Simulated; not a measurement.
# LiH (001) on BaMoO3(001): work function and capacitance

How does LiH (001) on BaMoO3(001) act as a gate dielectric or work-function layer?

Calculated with an electronic-structure code; plane-wave DFT, PBEsol, built-in PAW, in the first sound run; inputs show where later runs differ.

## Step 1: The structure

The cell holds 15 atoms: 3 Ba, 9 O and 3 Mo. Its edges and angles: a = 4.080 Å, b = 4.080 Å, c = 28.021 Å, α = 90.0°, β = 90.0°, γ = 90.0°. Vacuum lies along c.

## Step 2: The bare metal

The metal alone, strained to the film's lattice, gives the work function from which the change is counted. The dipole correction removes the false field that a one-sided slab makes across the periodic vacuum, so each face gets a flat vacuum level of its own.

input.yaml

```yaml
crystal:
  lattice:
    - [4.0800000039, 0.0, 0.0]
    - [0.0, 4.0800000039, 0.0]
    - [0.0, 0.0, 28.0207063374]
  atoms:
    - { symbol: Ba, position: [0.0, 0.0, 0.3211910468] }
    - { symbol: O, position: [0.5, 0.5, 0.3211910468] }
    - { symbol: Mo, position: [0.5, 0.5, 0.3927146281] }
    - { symbol: O, position: [0.0, 0.5, 0.3927146281] }
    - { symbol: O, position: [0.5, 0.0, 0.3927146281] }
    - { symbol: Ba, position: [0.0, 0.0, 0.4642382094] }
    - { symbol: O, position: [0.5, 0.5, 0.4642382094] }
    - { symbol: Mo, position: [0.5, 0.5, 0.5357617906] }
    - { symbol: O, position: [0.0, 0.5, 0.5357617906] }
    - { symbol: O, position: [0.5, 0.0, 0.5357617906] }
    - { symbol: Ba, position: [0.0, 0.0, 0.6072853719] }
    - { symbol: O, position: [0.5, 0.5, 0.6072853719] }
    - { symbol: Mo, position: [0.5, 0.5, 0.6788089532] }
    - { symbol: O, position: [0.0, 0.5, 0.6788089532] }
    - { symbol: O, position: [0.5, 0.0, 0.6788089532] }
kpoints:
  mp_grid: { grid: [8, 8, 1] }
hamiltonian:
  xc: pbesol
scf:
  occupations: { method: fermi_dirac, width: 0.1 }
  convergence: { dr2_threshold: 1.0e-09 }
efield:
  axis: 3
  dipole_correction: true
  ramp_position: 0.97
  ramp_width: 0.06
relax:
  f_tol: 0.005
  max_steps: 90
  constraints: [{ sites: [0, 1, 2, 3, 4, 5, 6] }]
output:
  write_potential: true
  write_density: true
  volumetric_format: npy
```

On the command line:

```sh
> dft run input.yaml --threads 4 --pin off --max-ram 12288MiB --backend cpu --events-out ev --progress --plain --runs-dir out
```

Numbers of over 12 decimals in the logs are rounded to 6 here.

Log:

```text
Engine: dft, aarch64-unknown-linux-gnu
Pseudopotentials: kind: paw
Pseudopotential: Ba, paw, valence charge 10, recommended cutoff 420 eV (normal), Ba.paw
Pseudopotential: O, paw, valence charge 6, recommended cutoff 420 eV (normal), O.paw
Pseudopotential: Mo, paw, valence charge 14, recommended cutoff 420 eV (normal), Mo.paw
Functional definition: PBEsol
  exchange = pbesol_x
  correlation = pbesol_c
Crystal: 15 atoms, lattice volume = 466.444 Å³
Basis set: ecut = 420 eV, 9157 PW (Γ), exchange–correlation on 60×60×384 points (8 copies of the dense FFT grid, shifted against one another)
Bands: 78, of which v1, the nominal top of the filled ones, is band 63 counted from 1 (62 counted from 0)
Symmetry: 8 space group operations
Space group: P4mm (ITA 99), of the structure as read, at distance tolerance 7.8e-5 Å
k-points: 15 of 64
Non-local potential: Ba, projectors of the file, l = 0: 3, l = 1: 2, l = 2: 2, l = 3: 2
Non-local potential: O, projectors of the file, l = 0: 2, l = 1: 2, l = 2: 1
Non-local potential: Mo, projectors of the file, l = 0: 3, l = 1: 2, l = 2: 2, l = 3: 1
PAW form: soft (Blöchl's): semilocal exchange-correlation on the pseudo side does not see the compensation charge
PAW frozen core: Ba, regenerated for the run's functional, and the local potential with it (the file was generated under x = pbe(κ = 0.804, μ = 0.219515), c = pbe(β = 0.066725))
PAW frozen core: O, regenerated for the run's functional, and the local potential with it (the file was generated under x = pbe(κ = 0.804, μ = 0.219515), c = pbe(β = 0.066725))
PAW frozen core: Mo, regenerated for the run's functional, and the local potential with it (the file was generated under x = pbe(κ = 0.804, μ = 0.219515), c = pbe(β = 0.066725))
PAW one-centre angular grid: Ba, 194 points (default); XC on 64 Gauss nodes
PAW one-centre angular grid: O, 110 points (default); XC on 64 Gauss nodes
PAW one-centre angular grid: Mo, 590 points (default); XC on 64 Gauss nodes
Initial density: superposition of atomic densities (neutral atoms: chi_scale 0, normalization atom), corrected by the library's trained network
Initial wavefunctions: pseudopotential atomic-orbital guess
Functional: x = pbesol(κ = 0.804, μ = 0.123457), c = pbesol(β = 0.046)
SCF iter   1: F=—  HF=-37339.684636 eV  |F-HF|=—  |Δ(HF+E_count)|=         —  Δρ=1.20e-2  dr2=7.79e-1  ethr=1.77e-3  p=-0.146 e·Å  D=-5.68e-2 V/Å  ΔV_dip=1.59 eV  dr2_dipole=1.99e-2  V_vac-E_F(+/−)=3.14/1.55 eV  ⟨swp⟩=13.3  Hψ=6481  notcnv=0  defer=1
efield: sawtooth ramp at fractional position 0.9700 (set: `efield.ramp_position`, or a place that a band, a saddle search or an elastic batch's reference lends), width 0.0600; the density the first Hamiltonian is built on has a dipole p = -0.146 e·Å; the dipole correction subtracts the counter field D = -5.68e-2 V/Å, which shifts the + side's vacuum level by +1.59 eV against the − side's; the planar-averaged density in the ramp window peaks in size at 2.0e-5 e/Å³
preconditioner: auto → LDOS  [metal: Δε(μ)=0.010 eV  Ē_g=10.768 eV  σ=0.100 eV  W_gap=0.02  n_scr=82 (ndim 8)  ℏωp=16.8 eV  f_vac=0.531  D(μ)=4.88/eV (n_scr^D=12)  β→1.0]
SCF iter   2: F=—  HF=-37339.682575 eV  |F-HF|=—  |Δ(HF+E_count)|=   2.06e-3  Δρ=1.20e-2  dr2=6.45e-1  ethr=6.18e-4  p=-0.172 e·Å  D=-6.66e-2 V/Å  ΔV_dip=1.87 eV  dr2_dipole=3.21e-3  V_vac-E_F(+/−)=3.44/1.58 eV  ⟨swp⟩=3.1  Hψ=2361  notcnv=0  defer=12
SCF iter   3: F=—  HF=-37339.562332 eV  |F-HF|=—  |Δ(HF+E_count)|=   1.20e-1  Δρ=9.46e-4  dr2=4.11e-3  ethr=5.12e-4  p=-0.160 e·Å  D=-6.20e-2 V/Å  ΔV_dip=1.74 eV  dr2_dipole=1.60e-4  V_vac-E_F(+/−)=3.30/1.56 eV  ⟨swp⟩=2.5  Hψ=2094  notcnv=0  defer=12
SCF iter   4: F=—  HF=-37339.562367 eV  |F-HF|=—  |Δ(HF+E_count)|=   3.44e-5  Δρ=3.99e-4  dr2=1.28e-3  ethr=3.26e-6  p=-0.156 e·Å  D=-6.05e-2 V/Å  ΔV_dip=1.69 eV  dr2_dipole=2.33e-4  V_vac-E_F(+/−)=3.27/1.57 eV  ⟨swp⟩=2.9  Hψ=2453  notcnv=0  defer=12
SCF iter   5: F=—  HF=-37339.562485 eV  |F-HF|=—  |Δ(HF+E_count)|=   1.18e-4  Δρ=8.90e-5  dr2=1.98e-4  ethr=1.02e-6  p=-0.155 e·Å  D=-6.00e-2 V/Å  ΔV_dip=1.68 eV  dr2_dipole=9.38e-5  V_vac-E_F(+/−)=3.26/1.58 eV  ⟨swp⟩=2.2  Hψ=1791  notcnv=0  defer=12
SCF iter   6: F=—  HF=-37339.562591 eV  |F-HF|=—  |Δ(HF+E_count)|=   1.06e-4  Δρ=6.77e-5  dr2=1.70e-4  ethr=1.57e-7  p=-0.153 e·Å  D=-5.93e-2 V/Å  ΔV_dip=1.66 eV  dr2_dipole=1.47e-4  V_vac-E_F(+/−)=3.26/1.60 eV  ⟨swp⟩=2.4  Hψ=1636  notcnv=0  defer=12
SCF iter   7: F=—  HF=-37339.562595 eV  |F-HF|=—  |Δ(HF+E_count)|=   3.71e-6  Δρ=3.84e-5  dr2=2.36e-5  ethr=1.35e-7  p=-0.151 e·Å  D=-5.85e-2 V/Å  ΔV_dip=1.64 eV  dr2_dipole=8.22e-6  V_vac-E_F(+/−)=3.26/1.62 eV  ⟨swp⟩=1.7  Hψ=1183  notcnv=0  defer=12
SCF iter   8: F=—  HF=-37339.562800 eV  |F-HF|=—  |Δ(HF+E_count)|=   2.05e-4  Δρ=1.30e-5  dr2=2.01e-6  ethr=1.87e-8  p=-0.150 e·Å  D=-5.81e-2 V/Å  ΔV_dip=1.63 eV  dr2_dipole=1.21e-7  V_vac-E_F(+/−)=3.26/1.63 eV  ⟨swp⟩=2.4  Hψ=1841  notcnv=0  defer=12
SCF iter   9: F=—  HF=-37339.563431 eV  |F-HF|=—  |Δ(HF+E_count)|=   6.31e-4  Δρ=7.63e-6  dr2=5.46e-7  ethr=1.60e-9  p=-0.150 e·Å  D=-5.81e-2 V/Å  ΔV_dip=1.63 eV  dr2_dipole=6.02e-9  V_vac-E_F(+/−)=3.26/1.63 eV  ⟨swp⟩=2.5  Hψ=1964  notcnv=0  defer=12
SCF iter  10: F=—  HF=-37339.563431 eV  |F-HF|=—  |Δ(HF+E_count)|=   4.27e-7  Δρ=3.43e-6  dr2=3.06e-7  ethr=4.33e-10  p=-0.150 e·Å  D=-5.80e-2 V/Å  ΔV_dip=1.63 eV  dr2_dipole=7.00e-8  V_vac-E_F(+/−)=3.26/1.63 eV  ⟨swp⟩=2.5  Hψ=1863  notcnv=0  defer=12
SCF iter  11: F=—  HF=-37339.563431 eV  |F-HF|=—  |Δ(HF+E_count)|=   1.78e-7  Δρ=2.22e-6  dr2=6.01e-8  ethr=2.43e-10  p=-0.149 e·Å  D=-5.80e-2 V/Å  ΔV_dip=1.62 eV  dr2_dipole=1.52e-8  V_vac-E_F(+/−)=3.26/1.63 eV  ⟨swp⟩=2.5  Hψ=1625  notcnv=0  defer=12
SCF iter  12: F=—  HF=-37339.563432 eV  |F-HF|=—  |Δ(HF+E_count)|=   4.78e-8  Δρ=1.74e-6  dr2=2.42e-8  ethr=4.77e-11  p=-0.149 e·Å  D=-5.80e-2 V/Å  ΔV_dip=1.62 eV  dr2_dipole=5.34e-9  V_vac-E_F(+/−)=3.26/1.63 eV  ⟨swp⟩=2.8  Hψ=1966  notcnv=0  defer=12
SCF iter  13: F=—  HF=-37339.563432 eV  |F-HF|=—  |Δ(HF+E_count)|=   2.37e-9  Δρ=5.93e-7  dr2=2.88e-9  ethr=1.92e-11  p=-0.149 e·Å  D=-5.80e-2 V/Å  ΔV_dip=1.62 eV  dr2_dipole=6.94e-10  V_vac-E_F(+/−)=3.26/1.63 eV  ⟨swp⟩=2.5  Hψ=1921  notcnv=0  defer=12
SCF iter  14: F=-37339.563432 eV  HF=-37339.563432 eV  |F-HF|=2.11e-10  |Δ(HF+E_count)|=   2.88e-9  Δρ=1.35e-7  dr2=6.86e-11  ethr=1.00e-12  p=-0.149 e·Å  D=-5.80e-2 V/Å  ΔV_dip=1.62 eV  dr2_dipole=4.76e-12  V_vac-E_F(+/−)=3.26/1.63 eV  ⟨swp⟩=8.8  Hψ=7950  notcnv=0
[...]
SCF iter   1: F=—  HF=-37339.751910 eV  |F-HF|=—  |Δ(HF+E_count)|=         —  Δρ=3.16e-5  dr2=9.81e-6  ethr=1.67e-7  p=-0.165 e·Å  D=-6.39e-2 V/Å  ΔV_dip=1.79 eV  dr2_dipole=2.61e-6  V_vac-E_F(+/−)=3.39/1.60 eV  ⟨swp⟩=2.0  Hψ=1927  notcnv=0  defer=10
efield: sawtooth ramp at fractional position 0.9700 (set: `efield.ramp_position`, or a place that a band, a saddle search or an elastic batch's reference lends), width 0.0600; the density the first Hamiltonian is built on has a dipole p = -0.165 e·Å; the dipole correction subtracts the counter field D = -6.39e-2 V/Å, which shifts the + side's vacuum level by +1.79 eV against the − side's; the planar-averaged density in the ramp window peaks in size at 2.5e-5 e/Å³
preconditioner: auto → LDOS  [metal: Δε(μ)=0.016 eV  Ē_g=10.960 eV  σ=0.100 eV  W_gap=0.04  n_scr=82 (ndim 8)  ℏωp=16.8 eV  f_vac=0.537  D(μ)=5.13/eV (n_scr^D=12)  β→1.0]
SCF iter   2: F=—  HF=-37339.753050 eV  |F-HF|=—  |Δ(HF+E_count)|=   1.14e-3  Δρ=1.48e-5  dr2=1.73e-6  ethr=7.79e-9  p=-0.165 e·Å  D=-6.38e-2 V/Å  ΔV_dip=1.79 eV  dr2_dipole=4.19e-8  V_vac-E_F(+/−)=3.39/1.60 eV  ⟨swp⟩=2.0  Hψ=2250  notcnv=0  defer=10
SCF iter   3: F=—  HF=-37339.753050 eV  |F-HF|=—  |Δ(HF+E_count)|=   4.47e-8  Δρ=5.84e-6  dr2=3.13e-7  ethr=1.37e-9  p=-0.165 e·Å  D=-6.39e-2 V/Å  ΔV_dip=1.79 eV  dr2_dipole=5.48e-10  V_vac-E_F(+/−)=3.39/1.60 eV  ⟨swp⟩=2.0  Hψ=2074  notcnv=0  defer=10
SCF iter   4: F=—  HF=-37339.753050 eV  |F-HF|=—  |Δ(HF+E_count)|=   1.72e-8  Δρ=1.37e-6  dr2=1.46e-8  ethr=2.49e-10  p=-0.165 e·Å  D=-6.39e-2 V/Å  ΔV_dip=1.79 eV  dr2_dipole=2.05e-9  V_vac-E_F(+/−)=3.39/1.60 eV  ⟨swp⟩=2.1  Hψ=1759  notcnv=0  defer=10
SCF iter   5: F=—  HF=-37339.753050 eV  |F-HF|=—  |Δ(HF+E_count)|=   1.40e-9  Δρ=5.43e-7  dr2=1.13e-9  ethr=1.16e-11  p=-0.165 e·Å  D=-6.39e-2 V/Å  ΔV_dip=1.79 eV  dr2_dipole=4.13e-11  V_vac-E_F(+/−)=3.39/1.60 eV  ⟨swp⟩=2.3  Hψ=2011  notcnv=0  defer=10
SCF iter   6: F=-37339.753050 eV  HF=-37339.753050 eV  |F-HF|=5.24e-10  |Δ(HF+E_count)|=  7.35e-10  Δρ=1.41e-7  dr2=2.68e-10  ethr=1.00e-12  p=-0.165 e·Å  D=-6.39e-2 V/Å  ΔV_dip=1.79 eV  dr2_dipole=5.52e-12  V_vac-E_F(+/−)=3.39/1.60 eV  ⟨swp⟩=8.1  Hψ=7702  notcnv=0
WARN: efield: at this solve's end the planar-averaged density reaches 2.54e-5 e/Å³ inside the ramp window [0.9343, 0.0657] (bound 1e-5 e/Å³); the window's nearer edge stands 7.16 Å from this solve's nearest atom along the axis. Its work functions, free energy, forces, stress, dipole, levels and responses can be off, and this figure does not tell by how much. A short vacuum, a low `basis.ecutwfc` or `basis.ecutrho_ratio` and negative occupations (`scf.occupations.method`) can put density there. See the manual's quickstart, § The vacuum guard
SCF 6 converged in 6 iterations: F = -37339.753050 eV  dr2 = 2.68e-10
relax step   6: F+E_penalty+E_count = -37339.75304997 eV  Δ(F+E_penalty+E_count) = -2.716e-6 eV  max|allowed force component| = 7.618e-4 eV/Å  Δτ_max = 0.0005 Å  (6 SCF iters, accepted)
NSCF: frozen V_eff on 15 k-points
the band table was solved once a step of the walk had ended and its energy, with any forces and stress, was formed, with the checks that follow a solve (5732 applications of the Hamiltonian). They found nothing against the state; the energy, forces and stress were not computed again (output.eigenvalues in the input reference)
WARN: The output density's exchange-correlation potential varies sharply where the density is thin. Do not read a vacuum level from v_tot or v_xc, or from such a field of the output density. On a cell that repeats whose density bears no net charge and no dipole along the vacuum's axis use v_es (v_loc + v_h of the components); under efield.dipole_correction with no amplitude use v_es + v_field, which holds any externa [...]
SCF converged after 6 iterations
Free energy (F): -37339.753050 eV
Harris-Foulkes:  -37339.753050 eV  (|F-HF|=5.24e-10)
Internal energy: -37339.570427 eV  (E = F + TS)
E sigma→0 (E₀):  -37339.661739 eV
Entropy (-TS):   -0.182623 eV (-12.175 meV/atom)
Fermi energy:    4.581770 eV
Dipole field:    D = -0.063861 V/Å  (p = -0.164617 e·Å, saw-weighted, corrected)
Work function:   Φ+ = 3.3878 eV   Φ− = 1.5980 eV
Levels:          The Fermi level and band energies are counted from a zero that moves with the ramp; work functions are not
Vacuum region:   at the solve's end the planar-averaged density reaches 2.54e-5 e/Å³ inside the ramp window [0.9343, 0.0657] (bound 1e-5 e/Å³)
--- Per-component energies (eV) ---
  E_band       = -1493.232996
  E_kinetic    = 3390.991611
  E_local      = -142998.859811  (includes V_loc(G=0)·N_el)
  E_nonlocal   = 1039.740299
  E_hartree    = 69933.086235
  E_xc         = -1701.925229
  E_vxc        = -1931.707934  (∫ρ·V_xc dr)
  E_paw        = -26219.373611  (= ΣΔE_a)
  E_vpaw       = -861.182231  (= ΣTr[D̂ρ^β])
  E_aug_tail   = 0.021983  (compensation charges beyond the density's cutoff)
  E_efield     = 0.005256  (sawtooth field / dipole correction)
  E_vefield    = 1.595092  (∫n·V_field dr)
  E_ewald      = 59215.343051
  E_core_change = 1.399789  (= ΣΔE_core)
  E_smearing   = -0.182623  (= −TS)
  E_closure    = -0.000000  (closes the sum)
  Σ components = -37339.753050   (vs F -37339.753050, Δ=0.00e0)
--- Forces (eV/Å), atoms counted from 1 ---
  atom   1  Ba     0.00000000    -0.00000000     0.80066685
  atom   2  O     -0.00000000     0.00000000    -0.02674715
  atom   3  Mo    -0.00000000     0.00000000    -0.36588891
  atom   4  O     -0.00000000     0.00000000    -0.20982493
  atom   5  O     -0.00000000    -0.00000000    -0.20982493
  atom   6  Ba     0.00000000    -0.00000000     0.03784752
  atom   7  O     -0.00000000    -0.00000000    -0.02564558
  atom   8  Mo    -0.00000000     0.00000000    -0.00076179
  atom   9  O      0.00000000     0.00000000     0.00028462
  atom  10  O     -0.00000000    -0.00000000     0.00028462
  atom  11  Ba    -0.00000000     0.00000000    -0.00004001
  atom  12  O     -0.00000000     0.00000000    -0.00034829
  atom  13  Mo     0.00000000     0.00000000     0.00025881
  atom  14  O      0.00000000     0.00000000    -0.00008513
  atom  15  O     -0.00000000    -0.00000000    -0.00008513
  max |Σ_I F_I| component: 9.06e-5 eV/Å
--- Band table (eV; the first three rows and the last of 15) ---
  k-point 0: bands = [... 59 lower, 1.3265, 2.7290, 2.8281, 3.1312, 3.1388, 3.1388, 4.1972, 4.1972, ... 11 higher]
  k-point 1: bands = [... 59 lower, 1.2131, 3.1167, 3.1879, 3.2527, 3.4311, 3.5808, 4.2080, 4.2765, ... 11 higher]
  k-point 2: bands = [... 59 lower, 1.2916, 3.1688, 4.0343, 4.0638, 4.1467, 4.2563, 4.4292, 4.6489, ... 11 higher]
  k-point 14: bands = [... 59 lower, 2.0027, 5.3030, 5.3030, 5.7269, 5.7269, 5.8948, 6.0622, 6.1112, ... 11 higher]
--- Relaxed structure (6 steps of the walk, 6 accepted, 0 SCFs on fresh bases) ---
  F+E_penalty+E_count = -37339.75304997 eV   max|allowed force component| = 7.618e-4 eV/Å
  atoms:
    - { symbol: Ba, position: [0.0, 0.0, 0.3211910468] }
    - { symbol: O, position: [0.500000, 0.500000, 0.3211910468] }
    - { symbol: Mo, position: [0.500000, 0.500000, 0.3927146281] }
    - { symbol: O, position: [0.0, 0.500000, 0.3927146281] }
    - { symbol: O, position: [0.500000, 0.0, 0.3927146281] }
    - { symbol: Ba, position: [0.0, 0.0, 0.4642382094] }
    - { symbol: O, position: [0.500000, 0.500000, 0.4642382094] }
    - { symbol: Mo, position: [0.500000, 0.500000, 0.533827] }
    - { symbol: O, position: [-2.1143329689660245e-18, 0.500000, 0.534177] }
    - { symbol: O, position: [0.500000, 0, 0.534177] }
    - { symbol: Ba, position: [1.5241743228138376e-18, 0, 0.608428] }
    - { symbol: O, position: [0.500000, 0.500000, 0.604346] }
    - { symbol: Mo, position: [0.500000, 0.500000, 0.672349] }
    - { symbol: O, position: [-4.9581465245484996e-18, 0.500000, 0.675093] }
    - { symbol: O, position: [0.500000, 0, 0.675093] }
```

Wall time 1.7 min (4 threads of Arm Neoverse V1, shared host); peak memory 1.3 GiB; 6.9 min of CPU time.

This run has no spin polarisation, although Mo can carry a moment.

Relaxation path:

```csv
step,energy less that of the first step (eV),largest force component (eV/Å)
1,0.0000,2.5978
2,-0.1038,0.5763
3,-0.1880,0.1475
4,-0.1896,0.0388
5,-0.1896,0.0095
6,-0.1896,0.0008
```

Forces are held to the 8 operations that the run works with; a distortion that breaks them can't arise in this run.

The atoms that moved most (Å):

```csv
atom,dx,dy,dz,length
Mo13,0.000,0.000,-0.181,0.181
O14,0.000,0.000,-0.104,0.104
O15,0.000,0.000,-0.104,0.104
O12,0.000,0.000,-0.082,0.082
Mo8,0.000,0.000,-0.054,0.054
O9,0.000,0.000,-0.044,0.044
O10,0.000,0.000,-0.044,0.044
Ba11,0.000,0.000,0.032,0.032
```

The relaxed structure:

```cif
data_structure
_symmetry_space_group_name_H-M 'P 1'
_symmetry_Int_Tables_number 1
_cell_length_a 4.0800
_cell_length_b 4.0800
_cell_length_c 28.0207
_cell_angle_alpha 90.000
_cell_angle_beta 90.000
_cell_angle_gamma 90.000
_cell_volume 466.44
loop_
_atom_site_label
_atom_site_type_symbol
_atom_site_fract_x
_atom_site_fract_y
_atom_site_fract_z
_atom_site_occupancy
Ba1 Ba 0.00000 0.00000 0.32119 1
O2 O 0.50000 0.50000 0.32119 1
Mo3 Mo 0.50000 0.50000 0.39271 1
O4 O 0.00000 0.50000 0.39271 1
O5 O 0.50000 0.00000 0.39271 1
Ba6 Ba 0.00000 0.00000 0.46424 1
O7 O 0.50000 0.50000 0.46424 1
Mo8 Mo 0.50000 0.50000 0.53383 1
O9 O 0.00000 0.50000 0.53418 1
O10 O 0.50000 0.00000 0.53418 1
Ba11 Ba 0.00000 0.00000 0.60843 1
O12 O 0.50000 0.50000 0.60435 1
Mo13 Mo 0.50000 0.50000 0.67235 1
O14 O 0.00000 0.50000 0.67509 1
O15 O 0.50000 0.00000 0.67509 1
```

Numbers from this step:

```yaml
energy_at_zero_smearing: -37339.6617 eV
work_function_upper_face: 3.388 eV
work_function_lower_face: 1.598 eV
dipole_along_the_normal: -0.1646 e·Å
step_between_the_vacuum_levels: 1.790 eV
```

Running mean over 4.008 and then 2.04 Å of the planar mean; the ramp of the sawtooth is left out. The electron's electrostatic potential energy less the Fermi level by z:

z (Å), electron's electrostatic potential energy less the Fermi level (eV) and a bar from the least value:
```
      3.5       1.54 #########################
      4.0       1.51 #########################
      4.5       1.45 #########################
      5.0       1.36 #########################
      5.5       1.16 ########################
      6.0       0.70 #######################
      6.5      -0.13 #####################
      7.0      -1.18 ##################
      7.5      -2.28 ################
      8.0      -3.44 #############
      8.5      -4.71 ##########
      9.0      -5.98 ######
      9.5      -7.14 ###
     10.0      -7.99 #
     10.5      -8.35 
     11.0      -8.41 
     11.5      -8.42 
     12.0      -8.46 
     12.5      -8.49 
     13.0      -8.48 
     13.5      -8.45 
     14.0      -8.38 
     14.5      -8.32 
     15.0      -8.30 
     15.5      -8.34 
     16.0      -8.43 
     16.5      -8.48 
     17.0      -8.41 
     17.5      -8.15 #
     18.0      -7.52 ##
     18.5      -6.49 #####
     19.0      -5.23 ########
     19.5      -3.84 ############
     20.0      -2.31 ################
     20.5      -0.69 ####################
     21.0       0.83 ########################
     21.5       2.11 ###########################
     22.0       2.97 #############################
     22.5       3.30 ##############################
     23.0       3.37 ##############################
     23.5       3.38 ##############################
     24.0       3.39 ##############################
     24.5       3.39 ##############################
```

The relaxation took 6 steps and lowered the energy by 0.19 eV; the largest force on the free atoms ends at 7.6e-4 eV/Å.

The work function of the upper face is 3.39 eV.

(Continued in part 2 of 7.)

[Logs are printed without paths, hosts, clocks, repeated set-up lines and the standing remarks that a program may print on its own settings, such as how far it seeks lower states.]

[Hosts, paths, dates, database ids (printed as entryN), source tags and the programs' standing remarks are cut or masked in the printed files.]

[Maps of the electrostatic potential energy from the program leave out the sawtooth potential of an applied field or a dipole correction, so their vacuum need not be flat; planar profiles and work functions include it.]
